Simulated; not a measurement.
Records of electronic-structure calculations.

### The perfect Ir wire along [111], 7 atoms a period

The cell holds 7 atoms: 7 Ir. Its edges and angles: a = 9.537 Å, b = 9.960 Å, c = 6.238 Å, α = 90.0°, β = 90.0°, γ = 90.0°. Vacuum lies along a and b. The structure's axis is c.

| Item | Value |
| --- | --- |
| method | DFT PBE, plane waves, PAW; relaxation of a wire's period; PAW set soft_1 (and 1 further level or step) |
| program | unnamed code |
| settings of one run | cutoff 420 eV, 1×1×12 k-mesh, Fermi-Dirac occupations, smearing width 0.05 eV, PAW set soft 1 |
| cost | 2 runs, 94 s in all on 4 threads of Arm Neoverse V1, shared host (the runs of this entry) |
| notes | Values taken over the cell’s volume include its vacuum. Spin-orbit coupling is left out. Spin-orbit coupling is left out, which matters for the bands of heavy atoms. |
| cell length, PBE | 6.238 Å |
| ballistic conductance by band crossings, a lower bound, PBE | 4 G₀ |

Under PBE the cell's length is 6.24 Å, and the bands cross the Fermi level 4 times between Γ and Z, which gives a perfect wire at least 4 G₀ (opposite crossings within one step of the path cancel in such a count). No spin was allowed, though thin wires with open d shells can turn magnetic.

[Hosts, paths, dates, database ids (printed as entryN), source tags and the programs' standing remarks are cut or masked in the printed files.]
